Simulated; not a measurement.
# SnPb (model cell, started as rocksalt type): following an unstable mode, part 2 of 3

Aim: this structure of SnPb (model cell, started as rocksalt type) is to be tested for unstable modes, and one is followed downhill.

DFT PBEsol, scalar-relativistic, plane waves, PAW; PAW set soft_1.

So far, highest frequency on the path or at a solved wavevector (cm⁻¹): step 2 (the dispersion) 113. Also lowest frequency on the path (cm⁻¹): step 2 -26.3.

The structure was built from a prototype and need not be the compound's stable phase.

## (4) The mode frozen in, largest atomic shift 0.6 Å

The atoms are moved along the unstable eigenvector, the largest shift by 0.6 Å, with the cell fixed.

Input file input.yaml:

```yaml
crystal:
  lattice:
    - [0.0, -3.1111967091, -3.1111967091]
    - [0.0, 3.1111967091, -3.1111967091]
    - [6.2223934182, 0.0, 0.0]
  atoms:
    - { symbol: Pb, position: [0.5, 0.5, 0.5906744268] }
    - { symbol: Pb, position: [0.0, 0.0, -0.0906744268] }
    - { symbol: Sn, position: [0.5, 0.5, 0.0964259184] }
    - { symbol: Sn, position: [0.0, 0.0, 0.4035740816] }
kpoints:
  mp_grid: { grid: [10, 10, 8] }
hamiltonian:
  xc: pbesol
  pseudopotentials: { kind: paw, paw: { folder: soft_1 }, xc_functional: pbe }
scf:
  occupations: { method: methfessel_paxton, width: 0.2 }
output:
  forces: true
  stress: true
  eigenvalues: true
```

The run is started by

```console
$ dft run input.yaml --threads 4 --pin off --max-ram 10240MiB --backend cpu --events-out ev --progress --plain --runs-dir out
```

Numbers of over 12 decimals in the logs are rounded to 6 here.

Output:

```text
[...]
Crystal: 4 atoms, lattice volume = 120.460 Å³
Basis set: ecut = 420 eV, 2405 PW (Γ), exchange–correlation on 60×60×90 points (8 copies of the dense FFT grid, shifted against one another)
Bands: 34, of which v1, the nominal top of the filled ones, is band 28 counted from 1 (27 counted from 0)
Symmetry: 16 space group operations
[...]
k-points: 105 of 800
[...]
k-point 0: bands = [... 24 lower, 8.0908, 8.0908, 8.8983, 9.7286, 11.5297, 11.5297, 13.0906, 13.5075, ... 2 higher]
  k-point 1: bands = [... 24 lower, 8.1645, 8.1645, 8.3954, 10.5062, 11.1736, 11.1736, 13.1394, 13.9006, ... 2 higher]
  k-point 2: bands = [... 24 lower, 8.0905, 8.3835, 8.3835, 10.5039, 10.5039, 11.7689, 12.9223, 13.2845, ... 2 higher]
  k-point 104: bands = [... 24 lower, 6.8027, 6.8027, 6.8335, 6.8335, 11.9630, 11.9630, 12.3543, 12.3543, ... 2 higher]
[key lines of the parts left out:]
SCF converged after 8 iterations
Free energy (F): -35413.593944 eV
Fermi energy:    10.108551 eV
P = ⅓ Tr σ = -0.8195 GPa (-8.195 kbar)
```

It took 7 s on 4 threads of Arm Neoverse V1, shared host; peak memory 0.6 GiB.

Numbers from this step:

| Property | Result |
| --- | --- |
| pressure | -0.8195 GPa |
| energy from the undistorted cell | -36.38 meV/atom |

The energy, extrapolated to zero smearing, is -36.38 meV/atom against the undistorted cell.

The run ends at a pressure of -0.82 GPa, with forces up to 0.032 eV/Å.

## (5) Energy along the mode, all amplitudes (two of the runs are shown above)

An imaginary frequency means negative curvature, so the energy should fall and then rise again as anharmonic terms take over.

This step gave:

```
depth at the lowest point sampled  : 36.38 meV/atom
largest atomic shift at that point : 0.6 Å
```

The energy from the parent by largest atomic shift:

```
largest atomic shift (Å)  energy from the parent (meV/atom)
                   0.000                                  0
                   0.040                             -0.272
                   0.080                              -1.12
                   0.140                              -3.52
                   0.220                              -8.62
                   0.320                              -17.3
                   0.450                              -29.3
                   0.600                              -36.4
```

Displacement at unit largest shift by atom:

```
atom  x (Å)  y (Å)  z (Å)  size
 Pb1   0.94   0.00   0.00  0.94
 Pb2  -0.94   0.00   0.00  0.94
 Sn3   1.00   0.00   0.00  1.00
 Sn4  -1.00   0.00   0.00  1.00
```

The lowest of the steps tried is the last one, at 0.6 Å, 36.4 meV/atom below the parent; the bottom of the well need not coincide with a step.

## (6) Relaxing from the distorted cell

Starting from the lowest point found, all atoms and the cell are let go, so that strain and other modes of the same symmetry can join in.

input.yaml: that of step 4 with these lines changed.

```diff
@@ -21 +21,6 @@
   eigenvalues: true
+relax:
+  adjacent_minimum: "off"
+  f_tol: 0.002
+  max_steps: 120
+  cell: { stress_tol: 0.03 }
```

Output:

```text
[...]
Crystal: 4 atoms, lattice volume = 120.460 Å³
Basis set: ecut = 420 eV, 2405 PW (Γ), exchange–correlation on 60×60×90 points (8 copies of the dense FFT grid, shifted against one another)
Bands: 34, of which v1, the nominal top of the filled ones, is band 28 counted from 1 (27 counted from 0)
Symmetry: 16 space group operations
[...]
k-points: 105 of 800
[...]
SCF iter   1: F=—  HF=-35414.286489 eV  |F-HF|=—  |Δ(HF+E_count)|=         —  Δρ=2.22e-2  dr2=2.44e0  ethr=3.10e-3  ⟨swp⟩=7.3  Hψ=16505  notcnv=0
[...]
SCF iter   8: F=-35413.593944 eV  HF=-35413.593944 eV  |F-HF|=2.10e-8  |Δ(HF+E_count)|=   2.11e-7  S|Δr|=    0.00e0  Δρ=7.57e-6  dr2=9.26e-8  ethr=1.79e-10  ⟨swp⟩=9.0  Hψ=20553  notcnv=0
SCF 1 converged in 8 iterations: F = -35413.593944 eV  dr2 = 9.26e-8
[...]
relax step   1: F+E_penalty+E_count = -35413.59394415 eV  Δ(F+E_penalty+E_count) = +0.000e0 eV  max|allowed force component| = 3.204e-2 eV/Å  Δτ_max = 0.0000 Å  P = -0.820 GPa  Ω = 120.460 Å³  (8 SCF iters, dr2 threshold 1.00e-7 eV, accepted)
Crystal: 4 atoms, lattice volume = 115.897 Å³
Basis set: ecut = 420 eV, 2221 PW (Γ), exchange–correlation on 60×60×90 points (8 copies of the dense FFT grid, shifted against one another)
[...]
SCF iter   6: F=-35413.765800 eV  HF=-35413.765800 eV  |F-HF|=4.30e-8  |Δ(HF+E_count)|=   6.12e-7  S|Δr|=    0.00e0  Δρ=1.19e-5  dr2=1.88e-7  ethr=7.14e-10  ⟨swp⟩=5.8  Hψ=18537  notcnv=0
SCF 2 converged in 6 iterations: F = -35413.765800 eV  dr2 = 1.88e-7
relax step   2: F+E_penalty+E_count = -35413.76580005 eV  Δ(F+E_penalty+E_count) = -1.719e-1 eV  max|allowed force component| = 1.648e-1 eV/Å  Δτ_max = 0.0319 Å  P = -0.052 GPa  Ω = 115.897 Å³  energy of the carried Pulay correction = +5.200e-4 eV  (6 SCF iters, dr2 threshold 4.00e-7 eV, accepted)
Crystal: 4 atoms, lattice volume = 113.284 Å³
Basis set: ecut = 420 eV, 2207 PW (Γ), exchange–correlation on 60×60×90 points (8 copies of the dense FFT grid, shifted against one another)
[...]
SCF iter   7: F=-35413.906902 eV  HF=-35413.906902 eV  |F-HF|=8.66e-8  |Δ(HF+E_count)|=   5.95e-9  S|Δr|=    0.00e0  Δρ=1.21e-5  dr2=1.42e-7  ethr=7.14e-10  ⟨swp⟩=7.6  Hψ=17819  notcnv=0
SCF 3 converged in 7 iterations: F = -35413.906902 eV  dr2 = 1.42e-7
relax step   3: F+E_penalty+E_count = -35413.90690223 eV  Δ(F+E_penalty+E_count) = -1.411e-1 eV  max|allowed force component| = 1.501e-1 eV/Å  Δτ_max = 0.1580 Å  P = +0.469 GPa  Ω = 113.284 Å³  energy of the carried Pulay correction = +8.335e-4 eV  (7 SCF iters, dr2 threshold 4.00e-7 eV, accepted)
[... from here on, the SCF cycles and remarks between the steps are left out ...]
relax step   4: F+E_penalty+E_count = -35413.91950897 eV  Δ(F+E_penalty+E_count) = -1.261e-2 eV  max|allowed force component| = 9.182e-2 eV/Å  Δτ_max = 0.1052 Å  P = -0.926 GPa  Ω = 114.968 Å³  energy of the carried Pulay correction = +6.301e-4 eV  (7 SCF iters, dr2 threshold 4.00e-7 eV, accepted)
relax step   5: F+E_penalty+E_count = -35413.92831245 eV  Δ(F+E_penalty+E_count) = -8.803e-3 eV  max|allowed force component| = 5.148e-2 eV/Å  Δτ_max = 0.0215 Å  P = +0.485 GPa  Ω = 111.950 Å³  energy of the carried Pulay correction = +9.982e-4 eV  (6 SCF iters, dr2 threshold 4.00e-7 eV, accepted)
relax step   6: F+E_penalty+E_count = -35413.93294658 eV  Δ(F+E_penalty+E_count) = -4.634e-3 eV  max|allowed force component| = 2.728e-2 eV/Å  Δτ_max = 0.0389 Å  P = +0.094 GPa  Ω = 113.076 Å³  energy of the carried Pulay correction = +8.589e-4 eV  (6 SCF iters, dr2 threshold 4.00e-7 eV, accepted)
relax step   7: F+E_penalty+E_count = -35413.93350563 eV  Δ(F+E_penalty+E_count) = -5.590e-4 eV  max|allowed force component| = 8.535e-3 eV/Å  Δτ_max = 0.0129 Å  P = -0.066 GPa  Ω = 113.286 Å³  energy of the carried Pulay correction = +8.332e-4 eV  (6 SCF iters, dr2 threshold 4.71e-8 eV, accepted)
relax step   8: F+E_penalty+E_count = -35413.93362047 eV  Δ(F+E_penalty+E_count) = -1.148e-4 eV  max|allowed force component| = 1.032e-2 eV/Å  Δτ_max = 0.0040 Å  P = -0.010 GPa  Ω = 113.147 Å³  energy of the carried Pulay correction = +8.503e-4 eV  (4 SCF iters, dr2 threshold 4.43e-8 eV, accepted)
relax step   9: F+E_penalty+E_count = -35413.93364678 eV  Δ(F+E_penalty+E_count) = -2.631e-5 eV  max|allowed force component| = 6.625e-3 eV/Å  Δτ_max = 0.0059 Å  P = -0.012 GPa  Ω = 113.171 Å³  energy of the carried Pulay correction = +8.473e-4 eV  (6 SCF iters, dr2 threshold 6.66e-9 eV, accepted)
relax step  10: F+E_penalty+E_count = -35413.93367187 eV  Δ(F+E_penalty+E_count) = -2.509e-5 eV  max|allowed force component| = 2.293e-4 eV/Å  Δτ_max = 0.0018 Å  P = +0.000 GPa  Ω = 113.128 Å³  energy of the carried Pulay correction = +8.525e-4 eV  (5 SCF iters, dr2 threshold 2.74e-9 eV, accepted)
Basis set: ecut = 420 eV, 2215 PW (Γ), exchange–correlation on 60×60×96 points (8 copies of the dense FFT grid, shifted against one another)
[...]
SCF iter   6: F=-35413.933490 eV  HF=-35413.933490 eV  |F-HF|=7.28e-12  |Δ(HF+E_count)|=  1.46e-11  S|Δr|=    0.00e0  Δρ=5.76e-8  dr2=3.68e-12  ethr=1.00e-12  ⟨swp⟩=7.1  Hψ=17814  notcnv=0
SCF 11 converged in 6 iterations: F = -35413.933490 eV  dr2 = 3.68e-12
relax step  11: F+E_penalty+E_count = -35413.93349037 eV  Δ(F+E_penalty+E_count) = +1.815e-4 eV  max|allowed force component| = 5.522e-4 eV/Å  Δτ_max = 0.0000 Å  P = -0.003 GPa  Ω = 113.128 Å³  stress off target by 1.36e-2 GPa  SCF on the basis re-selected at this cell (its energy is not comparable with the rows above)  (6 SCF iters)
basis re-selected at this cell: Δ(F+E_penalty+E_count) = +1.815e-4 eV, ΔP = -0.004 GPa vs the last step (what re-selecting the basis moved, of the pressure what is left beyond the Pulay correction that the steps carried, after the strain that the cell walked since its last selection, with what the two solves' SCF thresholds leave and, on support functions, any second-order correction that the steps lacked; it is no measure of the basis error at this ecutwfc). The dense FFT grid was sized anew with the basis: this SCF ran on 30×30×48 points, the steps before it on 30×30×45, so part of this shift can come from that change (see relax.cell in the input reference). [rest of the remark cut]
SCF converged after 6 iterations
[...]
Free energy (F): -35413.933490 eV
[...]
Internal energy: -35413.939582 eV  (E = F + TS)
E sigma→0 (E₀):  -35413.935013 eV
Entropy (-TS):   0.006091 eV (1.523 meV/atom)
Fermi energy:    11.108578 eV
[...]
--- Forces (eV/Å), atoms counted from 1 ---
  atom   1  Pb    -0.00055216    -0.00000000     0.00000000
  atom   2  Pb     0.00055216     0.00000000    -0.00000000
  atom   3  Sn     0.00034438     0.00000000    -0.00000000
  atom   4  Sn    -0.00034438    -0.00000000     0.00000000
  max |Σ_I F_I| component: 1.95e-18 eV/Å
--- Stress (GPa, compression-positive) ---
        0.013562      -0.000000       0.000000
       -0.000000      -0.011471       0.000000
        0.000000       0.000000      -0.011471
  P = ⅓ Tr σ = -0.0031 GPa (-0.031 kbar)
--- Band table (eV; the first three rows and the last of 105) ---
  k-point 0: bands = [... 24 lower, 9.7209, 9.7209, 11.5793, 11.6006, 13.0155, 13.3809, 13.3809, 13.5271, ... 2 higher]
  k-point 1: bands = [... 24 lower, 9.7803, 9.7803, 10.8800, 12.2927, 12.6527, 12.6527, 12.7328, 14.3228, ... 2 higher]
  k-point 2: bands = [... 24 lower, 9.9547, 9.9547, 10.3288, 11.6540, 11.9435, 11.9435, 13.5325, 14.6607, ... 2 higher]
  k-point 104: bands = [... 24 lower, 7.2842, 7.2842, 7.7314, 7.7314, 11.7937, 11.7937, 12.6328, 12.6328, ... 2 higher]
--- Relaxed structure (10 steps of the walk, 10 accepted, 1 SCFs on fresh bases) ---
  F+E_penalty+E_count = -35413.93349037 eV   max|allowed force component| = 5.522e-4 eV/Å   (the final SCF, on the basis selected at the relaxed cell)
  cell:  # Å, volume = 113.1281 Å³
    - [0, -2.864306, -2.864306]
    - [0, 2.864306, -2.864306]
    - [6.894481, 0, 0]
  atoms:
    - { symbol: Pb, position: [0.500000, 0.500000, 0.610920] }
    - { symbol: Pb, position: [0, 0, -0.110920] }
    - { symbol: Sn, position: [0.500000, 0.500000, 0.136574] }
    - { symbol: Sn, position: [0, 0, 0.363426] }
```

The job ended after 74 s (4 threads; peak memory 0.66 GiB).

Relaxation path:

```
step  energy less that of the first step (eV)  largest force component (eV/Å)  pressure (GPa)  volume (Å³)
   1                                   0.0000                          0.0320           -0.82       120.46
   2                                  -0.1719                          0.1648           -0.05       115.90
   3                                  -0.3130                          0.1501            0.47       113.28
   4                                  -0.3256                          0.0918           -0.93       114.97
   5                                  -0.3344                          0.0515            0.48       111.95
   6                                  -0.3390                          0.0273            0.09       113.08
   7                                  -0.3396                          0.0085           -0.07       113.29
   8                                  -0.3397                          0.0103           -0.01       113.15
   9                                  -0.3397                          0.0066           -0.01       113.17
  10                                  -0.3397                          0.0002            0.00       113.13
 11*                                  -0.3395                          0.0006            0.00       113.13
```

Relaxation steps marked * repeat the geometry before them on a plane-wave basis chosen anew for their cell, so energy and pressure can jump there.

The run keeps the 16 symmetry operations that it works with, so distortions that break them were not tested.

```
conventional cell, symmetrised  before  after   change
                         a (Å)   4.400  4.051   -7.9 %
                         b (Å)   4.400  4.051   -7.9 %
                         c (Å)   6.222  6.894  +10.8 %
              volume (Å³/atom)   30.11  28.28   -6.1 %
```

The atoms that moved most (Å, as changes of fractional coordinates times the final cell):

```
atom      dx     dy     dz  length
 Sn4  -0.277  0.000  0.000   0.277
 Sn3   0.277  0.000  0.000   0.277
 Pb1   0.140  0.000  0.000   0.140
 Pb2  -0.140  0.000  0.000   0.140
```

The relaxed structure:

```cif
data_structure
_symmetry_space_group_name_H-M 'P 1'
_symmetry_Int_Tables_number 1
_cell_length_a 4.0507
_cell_length_b 4.0507
_cell_length_c 6.8945
_cell_angle_alpha 90.000
_cell_angle_beta 90.000
_cell_angle_gamma 90.000
_cell_volume 113.13
loop_
_atom_site_label
_atom_site_type_symbol
_atom_site_fract_x
_atom_site_fract_y
_atom_site_fract_z
_atom_site_occupancy
Pb1 Pb 0.50000 0.50000 0.61092 1
Pb2 Pb 0.00000 0.00000 0.88908 1
Sn3 Sn 0.50000 0.50000 0.13657 1
Sn4 Sn 0.00000 0.00000 0.36343 1
```

This step gave:

```yaml
pressure: -0.003127 GPa
volume_per_atom: 28.28 Å³
```

The distorted start has space group P4/nmm; the relaxation ends in P4/nmm.

## (7) The new phase in its own primitive cell

The relaxed structure is symmetrised, reduced to its primitive cell and relaxed tightly, as its phonons need.

input.yaml, the sections that differ from step 6:

```yaml
crystal:
  lattice:
    - [4.0507410728, 0.0, 0.0]
    - [0.0, 4.0507410728, 0.0]
    - [0.0, 0.0, 6.8944813544]
  atoms:
    - { symbol: Pb, position: [0.0, 0.5, 0.3609204125] }
    - { symbol: Pb, position: [0.5, 0.0, 0.6390795875] }
    - { symbol: Sn, position: [0.0, 0.5, 0.886573628] }
    - { symbol: Sn, position: [0.5, 0.0, 0.113426372] }
kpoints:
  mp_grid: { grid: [10, 10, 6] }
relax:
  adjacent_minimum: "off"
  f_tol: 0.001
  max_steps: 60
  cell: { stress_tol: 0.01 }
# hamiltonian, scf, output: as in step 6
```

Output:

```text
[...]
Crystal: 4 atoms, lattice volume = 113.128 Å³
Basis set: ecut = 420 eV, 2215 PW (Γ), exchange–correlation on 60×60×96 points (8 copies of the dense FFT grid, shifted against one another)
Bands: 34, of which v1, the nominal top of the filled ones, is band 28 counted from 1 (27 counted from 0)
Symmetry: 16 space group operations
[...]
k-points: 84 of 600
[...]
--- Relaxed structure (6 steps of the walk, 6 accepted, 1 SCFs on fresh bases) ---
[...]
cell:  # Å, volume = 113.2739 Å³
    - [4.037253, 0, 0.0]
    - [0, 4.037253, 0.0]
    - [0.0, 0.0, 6.949572]
  atoms:
    - { symbol: Pb, position: [0, 0.5, 0.360476] }
    - { symbol: Pb, position: [0.5, 0, 0.639524] }
    - { symbol: Sn, position: [0, 0.5, 0.886679] }
    - { symbol: Sn, position: [0.5, 0, 0.113321] }
[key lines of the parts left out:]
SCF converged after 6 iterations
Free energy (F): -35413.934407 eV
Fermi energy:    11.044123 eV
P = ⅓ Tr σ = 0.0036 GPa (0.036 kbar)
```

The job ended after 34 s (4 threads; peak memory 0.59 GiB; 2.2 min of CPU time).

Relaxation path:

```
step  energy less that of the first step (eV)  largest force component (eV/Å)  pressure (GPa)  volume (Å³)
   1                                   0.0000                          0.0160            0.11       113.13
   2                                  -0.0007                          0.0063           -0.04       113.40
   3                                  -0.0009                          0.0081           -0.01       113.32
   4                                  -0.0009                          0.0018           -0.02       113.34
   5                                  -0.0010                          0.0013            0.00       113.28
   6                                  -0.0010                          0.0004            0.00       113.27
  7*                                  -0.0010                          0.0004            0.00       113.27
```

Relaxation steps marked * repeat the geometry before them on a plane-wave basis chosen anew for their cell, so energy and pressure can jump there.

The run keeps the 16 symmetry operations that it works with, so distortions that break them were not tested.

```
conventional cell, symmetrised  before  after  change
                         a (Å)   4.051  4.037  -0.3 %
                         b (Å)   4.051  4.037  -0.3 %
                         c (Å)   6.894  6.950  +0.8 %
              volume (Å³/atom)   28.28  28.32  +0.1 %
```

The relaxed structure:

```xyz
4
Lattice="4.0373 0.0000 0.0000 0.0000 4.0373 0.0000 0.0000 0.0000 6.9496" Properties=species:S:1:pos:R:3 pbc="T T T"
Pb    0.0000    2.0186    2.5052
Pb    2.0186    0.0000    4.4444
Sn    0.0000    2.0186    6.1620
Sn    2.0186    0.0000    0.7875
```

This step gave:

| Quantity | Value |
| --- | --- |
| pressure | 0.003602 GPa |
| volume per atom | 28.32 Å³ |

The largest force component left is 0.44 meV/Å and the pressure is 0.004 GPa, within the tolerances set. The cell now holds 28.32 Å³/atom.

(Part 2 of 3 ends here.)

[Logs are printed without paths, hosts, clocks, repeated set-up lines and the standing remarks that a program may print on its own settings, such as how far it seeks lower states.]

[Hosts, paths, dates, database ids (printed as entryN), source tags and the programs' standing remarks are cut or masked in the printed files.]
